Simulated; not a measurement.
# Pd/BeO/Pd: conductance against the thickness of the layer, part 5 of 6

How fast does the current through Pd/BeO/Pd fall with each added layer? Both electrodes are Pd fcc(111); the barrier is BeO wurtzite(0001) (whole bilayers). In the first transport cell, after relaxation, the nearest pair of electrode and barrier is Pd–O at 2.79 Å, at a slant, too long for a bond, at the lower face and Pd–O at 2.75 Å, along the normal, at the upper one. A gap without bonds adds to the barrier. All share a net of side 2.748 Å, which strains the lower electrode by -1.4 % and the barrier by +1.4 %, against typed lattice constants near PBE's. The first steps treat the bulk electrodes alone.

PBE DFT, plane waves, PAW files (the session's first sound run).

So far, transmission at the Fermi level (a spin, zone mean): step 4 (the open system: T(E)) 0.00126; step 5 (conductance on a fine mesh, atomic planes in the barrier 4, gap between the …) 0.0614; step 6 (conductance on a fine mesh, 24 atoms) 0.00127. Also channels of the lower lead: step 4 1.23; step 6 1.16.

### Step 7. Conductance, atomic planes in the barrier 12, gap between the electrodes 16 Å

Level of this step: PBE DFT, plane waves, PAW files; ballistic transmission by layer matching between semi-infinite leads.

System of this step: Pd/BeO/Pd. The cell holds 28 atoms: 16 Pd, 6 O and 6 Be. Cell: a = 2.748 Å, b = 2.748 Å, c = 62.339 Å, α = 90.0°, β = 90.0°, γ = 120.0°. Regions: left electrode, 8 atoms (8 Pd); barrier, 12 atoms (6 O and 6 Be); right electrode, 8 atoms (8 Pd). Vacuum lies along c.

Barrier layers are added or taken out in the middle, and the relaxed faces stay.

input.yaml reads:

```yaml
crystal:
  lattice:
    - [2.748, 0.0, 0.0]
    - [-1.374, 2.3798378096, 0.0]
    - [0.0, 0.0, 62.3389507396]
  atoms:
    - { symbol: Pd, position: [0.66666667, 0.33333333, 0.1122893459] }
    - { symbol: Pd, position: [0.0, 0.0, 0.1493321234] }
    - { symbol: Pd, position: [0.33333333, 0.66666667, 0.186374901] }
    - { symbol: Pd, position: [0.66666667, 0.33333333, 0.2234176786] }
    - { symbol: Pd, position: [0.0, 0.0, 0.2604604561] }
    - { symbol: Pd, position: [0.33333333, 0.66666667, 0.2975032337] }
    - { symbol: Pd, position: [0.66666667, 0.33333333, 0.3345460113] }
    - { symbol: Pd, position: [0.0, 0.0, 0.3712970818] }
    - { symbol: O, position: [0.33333333, 0.66666667, 0.4080413626] }
    - { symbol: Be, position: [0.66666667, 0.33333333, 0.4144316481] }
    - { symbol: O, position: [0.66666667, 0.33333333, 0.4429888636] }
    - { symbol: Be, position: [0.33333333, 0.66666667, 0.449776093] }
    - { symbol: O, position: [0.33333333, 0.66666667, 0.478159976] }
    - { symbol: Be, position: [0.66666667, 0.33333333, 0.4849756868] }
    - { symbol: O, position: [0.66666667, 0.33333333, 0.5134454572] }
    - { symbol: Be, position: [0.33333333, 0.66666667, 0.5202326866] }
    - { symbol: O, position: [0.33333333, 0.66666667, 0.5486165696] }
    - { symbol: Be, position: [0.66666667, 0.33333333, 0.5554322804] }
    - { symbol: O, position: [0.66666667, 0.33333333, 0.5839020508] }
    - { symbol: Be, position: [0.33333333, 0.66666667, 0.5911621782] }
    - { symbol: Pd, position: [0.66666667, 0.33333333, 0.6280119883] }
    - { symbol: Pd, position: [0.0, 0.0, 0.6654539887] }
    - { symbol: Pd, position: [0.33333333, 0.66666667, 0.7024967663] }
    - { symbol: Pd, position: [0.66666667, 0.33333333, 0.7395395439] }
    - { symbol: Pd, position: [0.0, 0.0, 0.7765823214] }
    - { symbol: Pd, position: [0.33333333, 0.66666667, 0.813625099] }
    - { symbol: Pd, position: [0.66666667, 0.33333333, 0.8506678766] }
    - { symbol: Pd, position: [0.0, 0.0, 0.8877106541] }
kpoints:
  mp_grid: { grid: [12, 12, 1] }
scf:
  occupations: { method: fermi_dirac, width: 0.1 }
  max_iter: 150
hamiltonian:
  xc: pbe
output:
  transmission:
    kmesh: [36, 36]
    e_range: [-0.26, 0.27]
    de: 0.0375
    leads: [[3, 4], [24, 25]]
```

Command:

```sh
dft run input.yaml --threads 4 --pin off --max-ram 10240MiB --backend cpu --events-out ev --progress --plain --runs-dir out
```

Numbers of over 12 decimals in the logs are rounded to 6 here.

Output:

```text
[...]
Crystal: 28 atoms, lattice volume = 407.684 Å³
Basis set: ecut = 420 eV, 7967 PW (Γ)
Bands: 202, of which v1, the nominal top of the filled ones, is band 168 counted from 1 (167 counted from 0)
Symmetry: 6 space group operations
[...]
k-points: 19 of 144 (time reversal used)
[...]
channels       : 1.155864e0 a spin
[...]
slowest decay  : 0.0321 /Å at (0.1944, 0.1667)
[...]
filled         : 23.3 meV over the level at which it is neutral
    channels       : 1.155864e0 a spin
[...]
slowest decay  : 0.0298 /Å at (0.1944, 0.1667)
  junction   : crystal 0 to crystal 1, 14.38 to 46.56 Å
    transmission   : 2.897335e-5 a spin
[...]
resistance     : 2.8477e1 Ω µm² beyond half of each lead's own
[key lines of the parts left out:]
SCF converged after 17 iterations
Free energy (F): -115542.030154 eV
Fermi energy:    12.003789 eV
```

The job ended after 7.9 min (4 threads of Arm Neoverse V1, shared host; peak memory 2.3 GiB).

One spin. Table of transmission, zone mean by energy, zero at the Fermi level:

```tsv
energy (eV)	transmission, zone mean
-0.260	5.1e-5
-0.223	4.8e-5
-0.185	4.6e-5
-0.147	4.3e-5
-0.110	4.0e-5
-0.072	3.7e-5
-0.035	3.2e-5
0.003	2.9e-5
0.040	2.6e-5
0.077	2.4e-5
0.115	2.1e-5
0.152	1.9e-5
0.190	1.8e-5
0.228	1.6e-5
0.265	1.5e-5
```

G = 3.5e10 S/m² (1/G = 28.5 Ω µm²), 0.023 times the step before of this kind. Apart from band edges and resonances, the largest error estimate is 6.9 %, from the leads' distance from neutrality. For edges and narrow resonances that could lie between the energies solved the program puts 702 %, while dropping every other energy moves G by 0.6 %. In the worse lead the potential repeats within 8 meV, which the program lets pass.

### Step 8. Side by side

Times are for 4 threads of Arm Neoverse V1, shared host. Results by setting:

```tsv
no.	gap between the electrodes (Å)	junction conductance (S/m²)	resistance-area product beyond the leads (Ω um²)	time	memory (GiB)
1	7.22	7.53e13	0.01256	3.5 min	1.9
2	11.61	1.56e12	0.6423	4.4 min	2.1
3	16	3.51e10	28.48	7.9 min	2.3
```

The runs together. Table of transmission, zone mean by energy, zero at the Fermi level:

```tsv
energy (eV)	7.22	11.61	16
-0.260	0.0974	0.00222	5.1e-5
-0.223	0.0972	0.00213	4.8e-5
-0.185	0.0964	0.00204	4.6e-5
-0.147	0.0921	0.00194	4.3e-5
-0.110	0.0869	0.00182	4.0e-5
-0.072	0.0789	0.00168	3.7e-5
-0.035	0.0687	0.00142	3.2e-5
0.003	0.0614	0.00127	2.9e-5
0.040	0.0563	0.00117	2.6e-5
0.077	0.0522	0.00104	2.4e-5
0.115	0.0490	9.6e-4	2.1e-5
0.152	0.0460	8.8e-4	1.9e-5
0.190	0.0436	8.0e-4	1.8e-5
0.228	0.0417	7.4e-4	1.6e-5
0.265	0.0399	6.8e-4	1.5e-5
```

### Step 9. Fit against thickness

This step: Fit of the logarithm of the conductance against the barrier's thickness, from PBE DFT, plane waves, PAW files.

No new run: the logarithm is fitted against the thickness.

Numbers from this step:

| Property | Result |
| --- | --- |
| decay constant of the conductance | 0.87 Å⁻¹ |
| r.m.s. misfit of ln G | 0.02 |

From the end points alone, β = ln(7.53e+13 / 3.51e+10) / 8.78 Å = 7.67 / 8.78 Å = 0.87 Å⁻¹.

### Step 10. A repeat with changed settings, 24 atoms: output.transmission.temperature = 900.0

This step: PBE DFT, plane waves, PAW files; ballistic transmission by layer matching between semi-infinite leads; changed: output.transmission.temperature = 900.0.

System of this step: Pd/BeO/Pd. The cell holds 24 atoms: 16 Pd, 4 O and 4 Be. Cell: a = 2.748 Å, b = 2.748 Å, c = 57.947 Å, α = 90.0°, β = 90.0°, γ = 120.0°. Regions: left electrode, 8 atoms (8 Pd); barrier, 8 atoms (4 O and 4 Be); right electrode, 8 atoms (8 Pd). Vacuum lies along c.

It is meant to test how the leads' temperature enters. Where the input is shown as a difference, that is against the step before, not the twin.

input.yaml reads:

```yaml
crystal:
  lattice:
    - [2.748, 0.0, 0.0]
    - [-1.374, 2.3798378096, 0.0]
    - [0.0, 0.0, 57.9467606215]
  atoms:
    - { symbol: Pd, position: [0.66666667, 0.33333333, 0.1208005404] }
    - { symbol: Pd, position: [0.0, 0.0, 0.1606510491] }
    - { symbol: Pd, position: [0.33333333, 0.66666667, 0.2005015578] }
    - { symbol: Pd, position: [0.66666667, 0.33333333, 0.2403520664] }
    - { symbol: Pd, position: [0.0, 0.0, 0.2802025751] }
    - { symbol: Pd, position: [0.33333333, 0.66666667, 0.3200530837] }
    - { symbol: Pd, position: [0.66666667, 0.33333333, 0.3599035924] }
    - { symbol: Pd, position: [0.0, 0.0, 0.3994402835] }
    - { symbol: O, position: [0.33333333, 0.66666667, 0.4389696703] }
    - { symbol: Be, position: [0.66666667, 0.33333333, 0.4458443202] }
    - { symbol: O, position: [0.66666667, 0.33333333, 0.4765660867] }
    - { symbol: Be, position: [0.33333333, 0.66666667, 0.4838677677] }
    - { symbol: O, position: [0.33333333, 0.66666667, 0.5144030636] }
    - { symbol: Be, position: [0.66666667, 0.33333333, 0.5217353848] }
    - { symbol: O, position: [0.66666667, 0.33333333, 0.5523630781] }
    - { symbol: Be, position: [0.33333333, 0.66666667, 0.5601735013] }
    - { symbol: Pd, position: [0.66666667, 0.33333333, 0.5998164162] }
    - { symbol: Pd, position: [0.0, 0.0, 0.6400964076] }
    - { symbol: Pd, position: [0.33333333, 0.66666667, 0.6799469163] }
    - { symbol: Pd, position: [0.66666667, 0.33333333, 0.7197974249] }
    - { symbol: Pd, position: [0.0, 0.0, 0.7596479336] }
    - { symbol: Pd, position: [0.33333333, 0.66666667, 0.7994984422] }
    - { symbol: Pd, position: [0.66666667, 0.33333333, 0.8393489509] }
    - { symbol: Pd, position: [0.0, 0.0, 0.8791994596] }
kpoints:
  mp_grid: { grid: [12, 12, 1] }
scf:
  occupations: { method: fermi_dirac, width: 0.1 }
  max_iter: 150
hamiltonian:
  xc: pbe
output:
  transmission:
    kmesh: [18, 18]
    e_range: [-2, 3]
    de: 0.1
    leads: [[3, 4], [20, 21]]
    temperature: 900.0
  dos: { projected: true, e_range: [-6, 5], de: 0.05 }
  write_potential: true
  write_density: true
  volumetric_format: npy
```

Output:

```text
[...]
Crystal: 24 atoms, lattice volume = 378.960 Å³
Basis set: ecut = 420 eV, 7411 PW (Γ)
Bands: 192, of which v1, the nominal top of the filled ones, is band 160 counted from 1 (159 counted from 0)
Symmetry: 6 space group operations
[...]
k-points: 19 of 144 (time reversal used)
[...]
SCF iter   1: F=—  HF=-114219.194944 eV  |F-HF|=—  |Δ(HF+E_count)|=         —  Δρ=7.13e-2  dr2=2.69e3  ethr=1.77e-3  ⟨swp⟩=6.7  Hψ=14530  notcnv=0  defer=144
[...]
SCF iter  17: F=-114215.736594 eV  HF=-114215.736594 eV  |F-HF|=5.76e-8  |Δ(HF+E_count)|=   3.97e-9  Δρ=1.42e-6  dr2=5.99e-8  ethr=3.13e-11  ⟨swp⟩=11.8  Hψ=12316  notcnv=0
SCF 1 converged in 17 iterations: F = -114215.736594 eV  dr2 = 5.99e-8
[...]
transmission: 189 of 1887 steps passed
transmission: 378 of 1887 steps passed
[...]
transmission: 1887 of 1887 steps passed
[...]
SCF converged after 17 iterations
Free energy (F): -114215.736594 eV
[...]
Internal energy: -114214.692880 eV  (E = F + TS)
E sigma→0 (E₀):  -114215.214737 eV
Entropy (-TS):   -1.043715 eV (-43.488 meV/atom)
Fermi energy:    12.322611 eV
[...]
--- Band table (eV; the first three rows and the last of 19) ---
  k-point 0: bands = [... 156 lower, 11.6003, 11.6003, 11.6439, 11.6439, 11.8676, 11.8676, 11.9041, 11.9177, ... 28 higher]
  k-point 1: bands = [... 156 lower, 11.4000, 11.5026, 11.5605, 11.6049, 11.6483, 11.6822, 11.7728, 11.8727, ... 28 higher]
  k-point 2: bands = [... 156 lower, 11.4097, 11.4175, 11.5919, 11.6060, 11.6486, 11.8775, 11.8939, 11.9262, ... 28 higher]
  k-point 18: bands = [... 156 lower, 12.1147, 12.1204, 12.1217, 12.1260, 17.0735, 18.2393, 18.4971, 18.4991, ... 28 higher]
--- Transmission ---
  basis      : 55 plane waves across, 51 finite elements along
  points     : 37, standing for a mesh of 18 x 18
[...]
filled         : 7.0 meV over the level at which it is neutral
    channels       : 1.234568e0 a spin
[...]
slowest decay  : 0.0264 /Å at (0.3333, 0.2778)
[...]
filled         : 7.4 meV over the level at which it is neutral
    channels       : 1.234568e0 a spin
[...]
slowest decay  : 0.0288 /Å at (0.3333, 0.2778)
  junction   : crystal 0 to crystal 1, 14.38 to 42.17 Å
    transmission   : 1.259687e-3 a spin
[...]
resistance     : 6.1193e-1 Ω µm² beyond half of each lead's own
```

It took 3.9 min on 4 threads; peak memory 2.5 GiB; 13 min of CPU time.

Numbers from this step:

* free energy: -114215.7366 eV
* Fermi energy: 12.32 eV
* transmission at the Fermi level (a spin, zone mean): 0.001260
* channels of the lower lead: 1.235
* channels of the upper lead: 1.235
* ballistic conductance of the lower lead: 1.42e15 S/m²
* potential step in the upper lead: 4.4 meV
* ballistic conductance of the upper lead: 1.42e15 S/m²
* junction conductance: 1.63e12 S/m²
* error estimates by source, in the log's order: 2.1, 59.3, 19.1, 3.7, 1.8 %
* resistance-area product beyond the leads: 0.6119 Ω um²

One spin. Table of transmission, zone mean by energy, zero at the Fermi level:

```tsv
energy (eV)	transmission, zone mean
-2.00	0.0662
-1.80	0.0217
-1.70	0.0111
-1.50	0.00690
-1.30	0.00472
-1.10	0.00373
-1.00	0.00337
-0.80	0.00313
-0.60	0.00264
-0.40	0.00254
-0.30	0.00245
-0.10	0.00176
0.00	0.00126
0.10	0.00104
0.20	7.7e-4
0.40	5.5e-4
0.60	4.3e-4
0.80	3.3e-4
0.90	2.9e-4
1.10	2.3e-4
1.30	1.7e-4
1.40	1.4e-4
1.60	1.2e-4
1.80	1.0e-4
2.00	8.8e-5
2.10	7.7e-5
2.30	6.4e-5
2.50	5.7e-5
2.70	5.5e-5
2.80	5.4e-5
3.00	5.1e-5
```

One spin. Table of open channels, zone mean, lower lead = upper lead by energy, zero at the Fermi level:

```tsv
energy (eV)	open channels, zone mean, lower lead = upper lead
-2.00	1.86
-1.80	1.88
-1.70	1.90
-1.50	1.99
-1.30	1.90
-1.10	1.91
-1.00	1.72
-0.80	1.85
-0.60	1.76
-0.40	1.85
-0.30	1.96
-0.10	1.47
0.00	1.23
0.10	0.892
0.20	0.614
0.40	0.485
0.60	0.540
0.80	0.574
0.90	0.574
1.10	0.611
1.30	0.657
1.40	0.676
1.60	0.694
1.80	0.694
2.00	0.731
2.10	0.731
2.30	0.75
2.50	0.787
2.70	0.787
2.80	0.787
3.00	0.787
```

Transmission over k1 and k2. At 0.0000 eV from the Fermi level.

Ten even steps from '0' (0.00 × 1e-2) to '9' (1.75 × 1e-2):
```
000000000000000000
000000000000000000
000000000000000000
000000000000000000
000000000000000000
000000122100000000
000000257520000000
000000279972000000
000000159795100000
000000027997200000
000000002575200000
000000000122100000
000000000000000000
000000000000000000
000000000000000000
000000000000000000
000000000000000000
000000000000000000
```
Columns: k1 (b1) from -0.5 to 0.444; rows upwards: k2 (b2) from -0.5 to 0.444.

Open channels of the lower lead over k1 and k2. At 0.0000 eV from the Fermi level.

Values, 12 rows by 16 columns, each cell a mean:
```
1.67 1.59 1.33 1.48 2.04 1.89 1.15 1.30 1.96 1.52 1.00 1.15 0.96 0.67 1.19 1.04
1.00 1.22 2.00 1.56 1.00 1.00 1.00 1.30 1.96 1.52 1.00 1.15 0.59 0.00 0.52 0.96
2.04 2.04 1.00 1.30 1.30 1.00 1.00 1.00 1.59 1.00 1.22 1.96 1.78 0.67 0.59 0.96
1.44 2.04 1.00 1.00 1.00 1.00 1.00 1.00 1.00 1.00 1.00 1.30 1.85 1.33 1.26 1.04
1.30 1.07 1.22 1.00 1.00 1.00 1.00 1.00 1.00 1.00 1.00 1.00 1.00 1.22 1.07 1.30
1.37 1.74 1.89 1.67 1.30 1.00 1.00 1.00 1.00 1.00 1.00 1.00 1.37 1.89 1.74 1.96
1.67 1.52 1.22 1.37 1.00 1.00 1.00 1.00 1.00 1.00 1.00 1.00 1.00 1.00 1.52 1.07
1.00 1.00 1.00 1.30 1.30 1.00 1.00 1.00 1.00 1.00 1.00 1.00 1.00 1.00 1.00 1.59
1.89 1.07 1.11 1.11 2.22 1.78 1.07 1.00 1.30 1.00 1.00 1.00 1.19 1.11 1.00 2.48
1.30 0.78 0.00 0.15 0.89 1.33 1.07 1.59 1.89 1.00 1.00 1.00 1.19 1.56 1.67 1.37
1.30 1.15 1.22 0.33 1.07 1.22 1.00 1.30 1.96 1.52 1.11 1.48 1.48 1.56 1.67 1.37
1.37 1.52 1.00 1.30 1.67 1.22 1.00 1.89 1.37 1.52 1.11 1.78 2.15 1.33 1.00 1.89
```
Columns: k1 (b1) from -0.5 to 0.444; rows upwards: k2 (b2) from -0.5 to 0.444.

Projected DOS an atom over height of the atomic layer and energy from the Fermi level. Layers: Pd Pd Pd Pd Pd Pd Pd Pd BeO BeO BeO O Be Pd Pd Pd Pd Pd Pd Pd Pd; projections on atoms miss part of the total, and the computed bands can run out at the top of the range; a column is the mean of 2 neighbouring layers, the last of those left over.

Ten even steps from '_' (0.01 states/eV) to '@' (2.66 states/eV), each cell a mean:
```
______________________
______________________
______________________
______________________
______________________
______________________
______________________
______________________
______________________
::::::--______::::::::
@@%%%%@@____--@@%%%%@@
##****##____--******%%
######**____==**##**@@
##++++**..__==****++%%
%%%%%%%%..__==%%%%%%@@
##%%####::__==%%##%%##
++****++--..--******++
**++++**::..--++++++++
########..==--%%##%%++
::++++--..--..==++++..
________..==__________
________::::__________
```
Columns: height of the atomic layer (Å) from 8.15 to 51.0 (not evenly spaced); rows upwards: energy from the Fermi level (eV) from -6 to 5.

The temperature enters the conductance and not T(E) itself. With it this window yields a conductance, 1.6e12 S/m², which the twin's didn't.

(Continued in part 6 of 6.)

[Logs are printed without paths, hosts, clocks, repeated set-up lines and the standing remarks that a program may print on its own settings, such as how far it seeks lower states.]

[Hosts, paths, dates, database ids (printed as entryN), source tags and the programs' standing remarks are cut or masked in the printed files.]
